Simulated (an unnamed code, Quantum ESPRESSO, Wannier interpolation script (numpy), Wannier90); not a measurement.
# Do two codes agree on the Hall response of 2H WTe2 monolayer?, part 2 of 2

The same cell of 2H WTe2 monolayer goes through two programs. Which numbers are robust?

unnamed code, and Quantum ESPRESSO with Wannier90; PBE, plane waves, spinors with spin–orbit coupling; Wannier interpolation.

So far. Step 7 (Sums over the zone): On the meshes from coarse to fine the spin Hall component z:xy at 100 K reads 0.041, 0.025 and 0.025 (hbar/e) e²/h. The value is small. Step 8 (Self-consistent run, Quantum ESPRESSO): The run, held to time reversal, converged; its Fermi energy lies at 3.15 eV on this program's zero.

### Step 9. States on the Wannier mesh

Level of this step: PBE plane-wave DFT on spinors with spin-orbit coupling, PseudoDojo norm-conserving fully relativistic potentials (Quantum ESPRESSO).

This interface needs every point of a uniform mesh, without symmetry, and many empty states for the outer window.

nscf.in

```
&control
  calculation = 'nscf', prefix = 'w', outdir = './tmp', pseudo_dir = './pseudo', verbosity = 'low'
/
&system
  ibrav = 0, nat = 3, ntyp = 2
  ecutwfc = 68
  occupations = 'smearing', smearing = 'fd', degauss = 0.003675
  nbnd = 122
  noncolin = .true., lspinorb = .true.
  nosym = .true., noinv = .true.
/
&electrons
  conv_thr = 1e-09, mixing_beta = 0.4, mixing_mode = 'plain', electron_maxstep = 100, diago_full_acc = .true.
/
CELL_PARAMETERS angstrom
 3.55887522 0.00000000 0.00000000
 -1.77943761 3.08207635 0.00000000
 0.00000000 0.00000000 16.89000000
ATOMIC_SPECIES
 W 1.0 W.upf
 Te 1.0 Te.upf
ATOMIC_POSITIONS crystal
 W -0.00000000 -0.00000000 0.50000000
 Te 0.33333333 0.66666667 0.60737345
 Te 0.33333333 0.66666667 0.39262655
K_POINTS crystal
25
 0.0000000000 0.0000000000 0.0000000000 0.04000000
 0.0000000000 0.2000000000 0.0000000000 0.04000000
 0.0000000000 0.4000000000 0.0000000000 0.04000000
 ... (the rest of the uniform mesh)
```

Run with:

```console
> OMP_NUM_THREADS=1 mpirun -n 4 pw.x -nk 4 -in nscf.in > nscf.out
```

Output:

```text
[excerpt: banner, timings and solver notes left out]
[banner, memory and clock lines left out]
     bravais-lattice index     =            0
     lattice parameter (alat)  =       6.7253  a.u.
     unit-cell volume          =    1250.2084 (a.u.)^3
     number of atoms/cell      =            3
     number of atomic types    =            2
     number of electrons       =        46.00
     number of Kohn-Sham states=          122
     kinetic-energy cutoff     =      68.0000  Ry
     charge density cutoff     =     272.0000  Ry
[...]
15.9994  16.0262  16.3024  16.3117  16.6444  16.6516  16.7059  16.7120
    17.7908  17.8448  18.3860  18.4181  18.4876  18.4925  19.0457  19.0972
    19.1191  19.1316  19.4783  19.4953  19.8867  19.9212  20.1615  20.1740
    20.2443  20.2746  21.1862  21.2013  21.5457  21.5701  22.0325  22.0589
    22.0957  22.2090
     the Fermi energy is     3.0931 ev
     (compare with:     3.1452 eV, computed in scf)
     XML data file, pseudopotentials, collected wavefunctions
```

### Step 10. Overlaps, projections and spin matrices

Overlaps between neighbouring points give spreads and the position operator; the spin matrices serve the spin current.

pw2wan.in

```
&inputpp
  outdir = './tmp', prefix = 'w', seedname = 'w'
  write_mmn = .true., write_amn = .true., write_spn = .true., spn_formatted = .true.
/
```

Run with:

```console
> OMP_NUM_THREADS=1 mpirun -n 4 pw2wannier90.x -in pw2wan.in > pw2wannier90.out
```

Output:

```text
[excerpt: banner, timings and solver notes left out]
[banner, memory and clock lines left out]
     Reading nscf_save data
     ./tmp/w.save/
     IMPORTANT: XC functional enforced from input :
     Exchange-correlation= PBE
                           (   1   4   3   4   0   0   0)
     Any further DFT definition will be discarded
     Please, verify this is what you really want
     Reading collected, re-writing distributed wavefunctions
      Spin CASE ( non-collinear )
  Wannier mode is: standalone
  -----------------
  *** Reading nnkp
  -----------------
[...]
0.000000    0.000000    2.372941  2  1  1    1.000000
[... cut ...]
  *** Compute  A projections
  Number of local k points =       25
  AMN calculated
  ---------------
  *** Compute  M
  ---------------
  Number of local k points =       25
  MMN calculated
  ------------------
  *** Compute  Spin
  ------------------
  Number of local k points =       25
  SPIN calculated
  *** Orbital terms are not computed
  *** SHC terms are not computed
  ----------------
  *** Write bands
  ----------------
  *** Plot info is not printed
  *** Parity info is not printed
  ------------
  *** Stop pp
  ------------
     Internal routines:
     Internal routines:
```

### Step 11. Wannier90

The subspace is chosen for smoothness across the zone with the frozen states kept; with no localisation steps the functions are the projections of the trial orbitals on that subspace.

w.win

```
num_wann = 28
num_bands = 94
exclude_bands = 1-28
dis_win_max = 21.42
dis_froz_max = 6.27
dis_num_iter = 40
dis_conv_tol = 1e-7
dis_mix_ratio = 0.8
num_iter = 0
conv_tol = 1e-6
conv_window = 4
num_print_cycles = 50
guiding_centres = true
spinors = true
spn_formatted = true
write_u_matrices = true
begin projections
f=-0.000000,-0.000000,0.500000:s;d
f=0.333333,0.666667,0.607373:s;p
f=0.333333,0.666667,0.392627:s;p
end projections
begin unit_cell_cart
ang
 3.55887522 0.00000000 0.00000000
 -1.77943761 3.08207635 0.00000000
 0.00000000 0.00000000 16.89000000
end unit_cell_cart
begin atoms_frac
W -0.00000000 -0.00000000 0.50000000
Te 0.33333333 0.66666667 0.60737345
Te 0.33333333 0.66666667 0.39262655
end atoms_frac
mp_grid = 5 5 1
begin kpoints
 0.0000000000 0.0000000000 0.0000000000
 0.0000000000 0.2000000000 0.0000000000
 0.0000000000 0.4000000000 0.0000000000
 ... (the rest of the uniform mesh)
end kpoints
```

Run with:

```console
> OMP_NUM_THREADS=1 mpirun -n 4 wannier90.x w > wannier90.out
```

Output:

```text
[excerpt: banners, tables of k-points and intermediate centres left out]
                                    SYSTEM
                                    ------
                              Lattice Vectors (Ang)
                    a_1     3.558875   0.000000   0.000000
                    a_2    -1.779438   3.082076   0.000000
                    a_3     0.000000   0.000000  16.890000
                   Unit Cell Volume:     185.26177  (Ang^3)
                        Reciprocal-Space Vectors (Ang^-1)
                    b_1     1.765498   1.019310  -0.000000
[...]
 All done: wannier90 exiting
```

Numbers from this step:

```yaml
gauge_invariant_spread: 46.65 Å²
diagonal_spread: 0.6326 Å²
off_diagonal_spread: 17.36 Å²
total_spread: 64.64 Å²
```

Interpolated by postw90 (geninterp) along a path through the zone, the model misses the run's bands near the Fermi energy by 48 meV r.m.s. (182 meV at most).

### Step 12. Sums over the zone

The same sums are made on Wannier90's model.

A script takes Wannier90's subspace and gauge as they are, with no iterations of its own, and reads the exact spin matrices. Pairs of states closer than 0.02 eV are damped in the spin and orbital sums (the key broadening serves the optics alone). Meshes are rounded to multiples of the Wannier mesh, and the results are averaged over the point group, which imposes its zeros and equalities. The cell holds 16.9 Å along the normal, vacuum included. Logs give S/cm of that cell; tables and results give the sheet's conductance, and components with a current or field along the normal have no meaning.

berry.in

```
seed = w
model = wannier90
reduce_mesh = true
fermi_energy = 3.15763
temperature = 100
threads = 4
meshes = 55 55 1  115 115 1  170 170 1
outer_window = -10.68 21.42
frozen_window = -10.68 6.27
broadening = 0.05
plane = -0.5 -0.5 -0.0  1 0 0  0 1 0
plane_points = 61
```

Run with:

```console
> python berry.py berry.in
```

Output:

```text
Wannier interpolation of Berry-phase quantities

 bands 94, functions 28, k-points 25 (5 5 1), neighbours 8
 states in the outer window: 80 to 92; frozen: 24 to 26
 subspace: Omega_I = 46.6472 A^2 [...]; least singular value of the projections 2.42e-01; [...]; share on the trial orbitals 0.9150
 total spread 64.6406 A^2
   n      centre (A)                     spread (A^2)
   1    0.0000    0.0000    8.4450     3.8826
   2    0.0000    0.0000    8.4450     3.8826
   3    0.0000    0.0000    8.4450     1.8508
   4    0.0000    0.0000    8.4450     1.8508
   5    0.0000   -0.0017    8.4450     1.9266
   6    0.0000   -0.0017    8.4450     1.9266
[...]
sums are averaged over 24 operations of the point group (12 with time reversal)
 model ready after 1 s

 anomalous Hall conductivity at the Fermi level (S/cm)
   mesh            T = 0: yz          zx          xy    |  T: yz          zx          xy       seconds   points summed
   55   55    1          0.0         0.0         0.0  |         0.0         0.0         0.0       1.1      3025
  115  115    1          0.0         0.0         0.0  |         0.0         0.0         0.0       0.6      1400
  170  170    1          0.0         0.0         0.0  |         0.0         0.0         0.0       1.0      2850
 mesh 55 55 1: spin Hall z:xy x:yz y:zx       9.1       4.0       2.7; orbital     385.2     156.5     482.2; Nernst   0.000   0.000   0.000
 mesh 115 115 1: spin Hall z:xy x:yz y:zx       9.1       4.0       2.7; orbital     385.2     156.5     482.2; Nernst   0.000   0.000   0.000
 mesh 170 170 1: spin Hall z:xy x:yz y:zx       9.1       4.0       2.7; orbital     385.2     156.5     482.2; Nernst   0.000   0.000   0.000
 largest part removed by the averaging on the shifted mesh 55 55 1 (noise of model and mesh): ahc 0, shc 0, ohc 0

 at the Fermi level, T = 100 K: states below 18.000, density of states 0.000 /eV a cell
[...]
plasma energies xx yy zz (eV):    0.000    0.000    0.000
[...]
spin Hall conductivity ((hbar/e) S/cm); rows current, columns field
   x         0.0        0.0        0.0
             0.0        0.0        4.0
             0.0       -2.7        0.0
   y         0.0        0.0       -4.0
             0.0        0.0        0.0
             2.7        0.0        0.0
   z         0.0        9.1        0.0
            -9.1        0.0        0.0
             0.0        0.0        0.0
 orbital (atom-centred) Hall conductivity ((hbar/e) S/cm); rows current, columns field
   x         0.0        0.0        0.0
             0.0        0.0      156.5
             0.0     -482.2        0.0
   y         0.0        0.0     -156.5
             0.0        0.0        0.0
           482.2        0.0        0.0
   z         0.0      385.2        0.0
          -385.2        0.0        0.0
             0.0        0.0        0.0
[...]
curvature map on 61 x 61 points: largest |Omega| x y z (A^2)        0.0        0.0       91.2

 done after 5 s
```

Run time: 5.4 s. Hardware: 4 threads; peak memory 0.19 GiB.

The model follows the run's bands within 2.12 eV of the Fermi energy to 48 meV r.m.s. and 182 meV at worst, inside the 50 and 400 meV that were set as limits.

On the meshes from coarse to fine the spin Hall component z:xy at 100 K reads 0.040, 0.040 and 0.040 (hbar/e) e²/h. The value is small.

### Step 13. The two chains compared

Potentials: PAW in the unnamed code, norm-conserving in Quantum ESPRESSO. Cutoffs 420 and 925.2 eV, self-consistent meshes 7×7×1 and 7×7×1, smearing 0.05 and 0.05 eV.

```tsv
quantity	unnamed code	Quantum ESPRESSO
spin Hall conductivity ((hbar/e) e²/h)	0.025	0.04
miss along the path near the Fermi energy, r.m.s. (eV)	0.02746	0.0483
```

The runs together. Table of spin Hall conductivity by shift of the Fermi energy, zero at the neutral filling; values in (hbar/e) e²/h:

```tsv
shift of the Fermi energy (eV)	unnamed code	Quantum ESPRESSO
-1.50	-1.29	-1.47
-1.40	-0.626	-0.664
-1.30	-0.48	-0.367
-1.20	-0.264	-0.282
-1.10	-0.306	-0.297
-1.00	-0.325	-0.296
-0.90	-0.305	-0.246
-0.80	-0.271	-0.258
-0.65	-0.184	-0.24
-0.55	-0.126	-0.213
-0.45	-0.052	-0.179
-0.35	0.024	-0.131
-0.25	0.025	-0.056
-0.15	0.025	0.039
-0.05	0.025	0.04
0.00	0.025	0.04
0.05	0.025	0.04
0.15	0.025	0.04
0.25	0.025	0.04
0.35	0.026	0.044
0.45	0.048	0.037
0.55	0.003	-0.027
0.65	-0.05	-0.081
0.80	-0.013	-0.033
0.90	0.18	0.146
1.00	0.958	0.877
1.10	1.98	2.20
1.20	2.60	2.20
1.30	0.681	0.769
1.40	0.818	0.808
1.50	0.619	0.813
```

### Step 14. Results

| Quantity | Value |
| --- | --- |
| spin Hall conductivity, the unnamed code | 0.025 (hbar/e) e²/h |
| spin Hall conductivity, Quantum ESPRESSO | 0.04 (hbar/e) e²/h |
| direct gap between filled and empty bands | open |
| Z₂ index of the sheet | 0 |

What this shows: At the Fermi energy the spin Hall values are small in both programs, 0.025 and 0.04. The Z₂ index is 0: no edge states are protected by time reversal. Both models are summed by one script on like meshes, so this tests the states and the Wannier functions, not the sum. The spin operators differ too: projected for the unnamed code, exact for Quantum ESPRESSO. The orbital Hall values in the logs, 1.58 and 1.68, use the same shells but different trial orbitals. Only the intrinsic part is computed; wherever there are carriers, scattering adds side-jump and skew parts of either sign.

[Logs and program files are shortened in this print: banners, set-up blocks, solver, clock and traceback lines can be left out without a mark of their own.]

[Logs are printed without paths, hosts, clocks, repeated set-up lines and the standing remarks that a program may print on its own settings, such as how far it seeks lower states.]

[Hosts, paths, dates, database ids (printed as entryN), source tags and the programs' standing remarks are cut or masked in the printed files.]

[Where a cell is said to come from a database of computed structures, the database is the Materials Project.]

[Lattice constants of own cells that a recipe calls measured were typed without a cited source.]

[This study's Quantum ESPRESSO runs used version 7.5.]
